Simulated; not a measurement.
# Pb/HfS2/Pb: the effect of an inserted layer, part 6 of 7

Aim: how does a layer inserted at one face change the conductance of Pb/HfS2/Pb? Both electrodes are Pb fcc(111); the barrier is HfS2 1T layers (two layers in the relaxed core). In the first transport cell, after relaxation, the nearest pair of electrode and barrier is Pb–S at 3.61 Å, at a slant, too long for a bond, at the lower face and Pb–S at 3.61 Å, at a slant, too long for a bond, at the upper one. A gap without bonds adds to the barrier. Added layers are forced onto the same net, whatever their own spacing. All share a net of side 3.63 Å, which strains the lower electrode by +2.1 % and the barrier by +0.0 %, against typed lattice constants near PBE's. The first steps treat the bulk electrodes alone.

PBE+D3(BJ) DFT, plane waves, PAW files (the session's first sound run).

So far, transmission at the Fermi level (a spin, zone mean): step 4 (the open system: T(E), inserted clean, atomic planes in the barrier 6) 0.0528; step 5 (conductance on a fine mesh, inserted clean, atomic planes in the barrier 6) 0.0638; step 7 (T(E) of the junction, inserted 1 monolayer of Al at the left face, gap between …) 0.0248; step 8 (conductance, inserted 1 monolayer of Al at the left face, gap between the …) 0.0326. Also channels of the lower lead: step 4 1.38; step 5 1.36.

**9. Relaxing the interfaces, 15 atoms, inserted 1 monolayer of Cu at the left face**

This step: PBE+D3(BJ) DFT, plane waves, PAW files.

System of this step: Pb/1 monolayer of Cu/HfS2/Pb. The cell holds 15 atoms: 8 Pb, 1 Cu, 4 S and 2 Hf. Its edges and angles: a = 3.630 Å, b = 3.630 Å, c = 49.625 Å, α = 90.0°, β = 90.0°, γ = 120.0°. Vacuum lies along c.

The new interface needs a relaxation of its own, since bond lengths at the faces set the dipole and the overlap. A short slab in vacuum serves: only the barrier and the layers next to it are taken over, and later cells can add or drop layers in the barrier's middle. The dipole correction removes the field that unlike faces would set up across the vacuum. Dispersion is added because the sheets are held by van der Waals forces.

Contents of input.yaml:

```yaml
crystal:
  lattice:
    - [3.63, 0.0, 0.0]
    - [-1.815, 3.1436722157, 0.0]
    - [0.0, 0.0, 49.6249620872]
  atoms:
    - { symbol: Pb, position: [0.0, 0.0, 0.1612091912] }
    - { symbol: Pb, position: [0.33333333, 0.66666667, 0.218885897] }
    - { symbol: Pb, position: [0.66666667, 0.33333333, 0.2765626028] }
    - { symbol: Pb, position: [0.0, 0.0, 0.3342393086] }
    - { symbol: Cu, position: [0.33333333, 0.66666667, 0.3725614749] }
    - { symbol: S, position: [0.33333333, 0.66666667, 0.4309998067] }
    - { symbol: Hf, position: [0.0, 0.0, 0.4602189726] }
    - { symbol: S, position: [0.66666667, 0.33333333, 0.4894381385] }
    - { symbol: S, position: [0.33333333, 0.66666667, 0.5488840278] }
    - { symbol: Hf, position: [0.0, 0.0, 0.5781031937] }
    - { symbol: S, position: [0.66666667, 0.33333333, 0.6073223596] }
    - { symbol: Pb, position: [0.0, 0.0, 0.6657606914] }
    - { symbol: Pb, position: [0.33333333, 0.66666667, 0.7234373972] }
    - { symbol: Pb, position: [0.66666667, 0.33333333, 0.781114103] }
    - { symbol: Pb, position: [0.0, 0.0, 0.8387908088] }
kpoints:
  mp_grid: { grid: [8, 8, 1] }
scf:
  occupations: { method: fermi_dirac, width: 0.1 }
  max_iter: 150
hamiltonian:
  xc: pbe
  dispersion: d3bj
efield:
  axis: 3
  dipole_correction: true
relax:
  f_tol: 0.04
  max_steps: 60
output:
  forces: true
```

Launch:

```console
> dft run input.yaml --threads 4 --pin off --max-ram 10240MiB --backend cpu --events-out ev --progress --plain --runs-dir out
```

Numbers of over 12 decimals in the logs are rounded to 6 here.

The program printed:

```text
[...]
Crystal: 15 atoms, lattice volume = 566.297 Å³
Basis set: ecut = 420 eV, 10929 PW (Γ), exchange–correlation on 50×50×720 points (8 copies of the dense FFT grid, shifted against one another)
Bands: 125, of which v1, the nominal top of the filled ones, is band 104 counted from 1 (103 counted from 0)
Symmetry: 6 space group operations
[...]
- { symbol: S, position: [0.666667, 0.333333, 0.483485] }
    - { symbol: S, position: [0.333333, 0.666667, 0.540819] }
[...]
- { symbol: S, position: [0.666667, 0.333333, 0.599606] }
[...]
- { symbol: Pb, position: [0.333333, 0.666667, 0.719574] }
    - { symbol: Pb, position: [0.666667, 0.333333, 0.776056] }
[...]
[key lines of the parts left out:]
SCF converged after 6 iterations
Free energy (F): -136940.938000 eV
Fermi energy:    6.358080 eV
Dipole field:    D = -0.005322 V/Å  (p = -0.016656 e·Å, saw-weighted, corrected)
Work function:   Φ+ = 3.8711 eV   Φ− = 3.6071 eV
```

Elapsed: 4 min, on 4 threads of Arm Neoverse N1, shared host; peak memory 1.9 GiB; 16 min of CPU time.

Step by step:

```csv
step,energy less that of the first step (eV),largest force component (eV/Å)
1,0.0000,1.0133
2,-0.2431,0.5935
3,-0.4730,0.3597
4,-0.5506,0.1930
5,-0.5915,0.0792
6,-0.6041,0.1672
7,-0.6102,0.0577
8,-0.6108,0.0374
```

Forces are held to the 6 operations that the run works with; a distortion that breaks them can't arise in this run.

The atoms that moved most (Å):

```csv
atom,dx,dy,dz,length
Pb1,0.000,0.000,0.807,0.807
Pb2,0.000,0.000,0.734,0.734
Pb3,0.000,0.000,0.633,0.633
Pb4,0.000,0.000,0.493,0.493
Hf10,0.000,0.000,-0.415,0.415
S9,0.000,0.000,-0.400,0.400
S11,0.000,0.000,-0.383,0.383
Cu5,0.000,0.000,0.371,0.371
```

The largest force component on a free atom ends at 0.037 eV/Å. At one or more of this run's solves the program warned of density in the dipole ramp over its bound, where dipole, forces and levels can be off.

**10. The open system: T(E), inserted 1 monolayer of Cu at the left face, gap between the electrodes 15.74 Å**

This step: PBE DFT, plane waves, PAW files; ballistic transmission by layer matching between semi-infinite leads.

System of this step: Pb/1 monolayer of Cu/HfS2/Pb. The cell holds 23 atoms: 16 Pb, 1 Cu, 4 S and 2 Hf. Cell: a = 3.630 Å, b = 3.630 Å, c = 68.627 Å, α = 90.0°, β = 90.0°, γ = 120.0°. Regions: left electrode, 8 atoms (8 Pb); barrier, 7 atoms (1 Cu, 4 S and 2 Hf); right electrode, 8 atoms (8 Pb). Vacuum lies along c.

A wide window again for the changed junction, to set beside the clean one.

Contents of input.yaml:

```yaml
crystal:
  lattice:
    - [3.63, 0.0, 0.0]
    - [-1.815, 3.1436722157, 0.0]
    - [0.0, 0.0, 68.6271351248]
  atoms:
    - { symbol: Pb, position: [0.66666667, 0.33333333, 0.1020004695] }
    - { symbol: Pb, position: [0.0, 0.0, 0.1424062558] }
    - { symbol: Pb, position: [0.33333333, 0.66666667, 0.1828120421] }
    - { symbol: Pb, position: [0.66666667, 0.33333333, 0.2232178285] }
    - { symbol: Pb, position: [0.0, 0.0, 0.2636236148] }
    - { symbol: Pb, position: [0.33333333, 0.66666667, 0.3040294011] }
    - { symbol: Pb, position: [0.66666667, 0.33333333, 0.3444351875] }
    - { symbol: Pb, position: [0.0, 0.0, 0.3841087969] }
    - { symbol: Cu, position: [0.33333333, 0.66666667, 0.4100442041] }
    - { symbol: S, position: [0.33333333, 0.66666667, 0.4422167994] }
    - { symbol: Hf, position: [0.0, 0.0, 0.4641578384] }
    - { symbol: S, position: [0.66666667, 0.33333333, 0.4848461211] }
    - { symbol: S, position: [0.33333333, 0.66666667, 0.5263053424] }
    - { symbol: Hf, position: [0.0, 0.0, 0.5472205351] }
    - { symbol: S, position: [0.66666667, 0.33333333, 0.5688145635] }
    - { symbol: Pb, position: [0.0, 0.0, 0.6133959196] }
    - { symbol: Pb, position: [0.33333333, 0.66666667, 0.6555648125] }
    - { symbol: Pb, position: [0.66666667, 0.33333333, 0.6959705989] }
    - { symbol: Pb, position: [0.0, 0.0, 0.7363763852] }
    - { symbol: Pb, position: [0.33333333, 0.66666667, 0.7767821715] }
    - { symbol: Pb, position: [0.66666667, 0.33333333, 0.8171879579] }
    - { symbol: Pb, position: [0.0, 0.0, 0.8575937442] }
    - { symbol: Pb, position: [0.33333333, 0.66666667, 0.8979995305] }
kpoints:
  mp_grid: { grid: [8, 8, 1] }
scf:
  occupations: { method: fermi_dirac, width: 0.1 }
  max_iter: 150
hamiltonian:
  xc: pbe
output:
  transmission:
    kmesh: [12, 12]
    e_range: [-2, 3]
    de: 0.1
    leads: [[3, 4], [19, 20]]
  dos: { projected: true, e_range: [-6, 5], de: 0.05 }
  write_potential: true
  write_density: true
  volumetric_format: npy
```

The program printed:

```text
[...]
Crystal: 23 atoms, lattice volume = 783.141 Å³
Basis set: ecut = 420 eV, 15145 PW (Γ)
Bands: 192, of which v1, the nominal top of the filled ones, is band 160 counted from 1 (159 counted from 0)
Symmetry: 6 space group operations
[...]
k-points: 10 of 64 (time reversal used)
[...]
--- Transmission ---
  basis      : 97 plane waves across, 63 finite elements along
  points     : 19, standing for a mesh of 12 x 12
[...]
channels       : 1.381944e0 a spin
[...]
slowest decay  : 0.0934 /Å at (0.5000, 0.0000)
[...]
channels       : 1.381944e0 a spin
[...]
slowest decay  : 0.0973 /Å at (0.5000, 0.0000)
  junction   : crystal 0 to crystal 1, 16.01 to 51.22 Å
    transmission   : 4.705578e-2 a spin
[...]
[key lines of the parts left out:]
SCF converged after 9 iterations
Free energy (F): -232186.922415 eV
Fermi energy:    8.111723 eV
```

Elapsed: 5 min, on 4 threads; peak memory 3.8 GiB; 19 min of CPU time.

One spin. The transmission, zone mean by energy, zero at the Fermi level:

energy (eV), transmission, zone mean and a bar:
```
    -2.00      0.191 ##############################
    -1.80      0.088 ##############
    -1.70      0.052 ########
    -1.50      0.021 ###
    -1.30      0.010 #
    -1.10      0.006 #
    -1.00      0.005 
    -0.80      0.003 
    -0.60      0.003 
    -0.40      0.003 
    -0.30      0.006 
    -0.10      0.021 ###
     0.00      0.047 #######
     0.10      0.038 ######
     0.20      0.039 ######
     0.40      0.029 ####
     0.60      0.044 #######
     0.80      0.047 #######
     0.90      0.048 #######
     1.00      0.073 ###########
     1.10      0.062 ##########
     1.30      0.059 #########
     1.40      0.054 ########
     1.60      0.109 #################
     1.80      0.119 ###################
     2.00      0.077 ############
     2.10      0.079 ############
     2.20      0.097 ###############
     2.30      0.089 ##############
     2.50      0.104 ################
     2.70      0.062 #########
     2.80      0.059 #########
     3.00      0.034 #####
```

At the Fermi level the transmission is 0.047, as a zone mean for one spin on this coarse mesh. In the worse lead the potential repeats within 33 meV, which the program flags as too much for a lead, so G carries that doubt.

**11. Conductance, inserted 1 monolayer of Cu at the left face, gap between the electrodes 15.74 Å**

The conductance of the changed junction, on the mesh and energies of the first conductance run.

input.yaml: that of step 10 with these lines changed.

```diff
@@ -38,9 +38,5 @@
   transmission:
-    kmesh: [12, 12]
-    e_range: [-2, 3]
-    de: 0.1
+    kmesh: [30, 30]
+    e_range: [-0.26, 0.27]
+    de: 0.0375
     leads: [[3, 4], [19, 20]]
-  dos: { projected: true, e_range: [-6, 5], de: 0.05 }
-  write_potential: true
-  write_density: true
-  volumetric_format: npy
```

The program printed:

```text
[...]
Crystal: 23 atoms, lattice volume = 783.141 Å³
Basis set: ecut = 420 eV, 15145 PW (Γ)
Bands: 192, of which v1, the nominal top of the filled ones, is band 160 counted from 1 (159 counted from 0)
Symmetry: 6 space group operations
[...]
k-points: 10 of 64 (time reversal used)
[...]
channels       : 1.374444e0 a spin
[...]
slowest decay  : 0.0354 /Å at (0.4333, 0.1000)
[...]
filled         : 4.2 meV under the level at which it is neutral
    channels       : 1.361111e0 a spin
[...]
slowest decay  : 0.0473 /Å at (0.4333, 0.1000)
  junction   : crystal 0 to crystal 1, 16.01 to 51.22 Å
    transmission   : 4.026293e-2 a spin
[...]
resistance     : 3.8294e-2 Ω µm² beyond half of each lead's own
[key lines of the parts left out:]
SCF converged after 9 iterations
Free energy (F): -232186.922415 eV
Fermi energy:    8.111723 eV
```

It took 7.3 min on 4 threads; peak memory 3.4 GiB.

One spin. The transmission, zone mean by energy, zero at the Fermi level:

```
energy (eV)  transmission, zone mean
     -0.260                  0.00662
     -0.223                  0.00979
     -0.185                   0.0145
     -0.147                   0.0194
     -0.110                   0.0231
     -0.072                   0.0279
     -0.035                   0.0372
      0.003                   0.0403
      0.040                   0.0371
      0.077                   0.0364
      0.115                   0.0424
      0.152                   0.0423
      0.190                   0.0384
      0.228                   0.0370
      0.265                   0.0379
```

G = 2.5e13 S/m² (1/G = 0.0394 Ω µm²), 0.61 times the clean junction, a change inside the error estimates. The largest error estimate is 52 %, from the leads' potential steps. In the worse lead the potential repeats within 33 meV, which the program flags as too much for a lead, so G carries that doubt.

**12. The runs side by side**

This step: Conductance with and without an inserted layer.

No new run: the results side by side.

Ladder, by row:

```csv
level,run,G (S/m²),resistance beyond half of each lead's own (Ω µm²),core seconds
clean,converged,4.15e13,0.023,1337
1 monolayer of Al at the left face,converged,2.07e13,0.04728,1543
1 monolayer of Cu at the left face,converged,2.54e13,0.03829,1608
```

(Part 6 of 7 ends here.)

[Logs are printed without paths, hosts, clocks, repeated set-up lines and the standing remarks that a program may print on its own settings, such as how far it seeks lower states.]

[Hosts, paths, dates, database ids (printed as entryN), source tags and the programs' standing remarks are cut or masked in the printed files.]
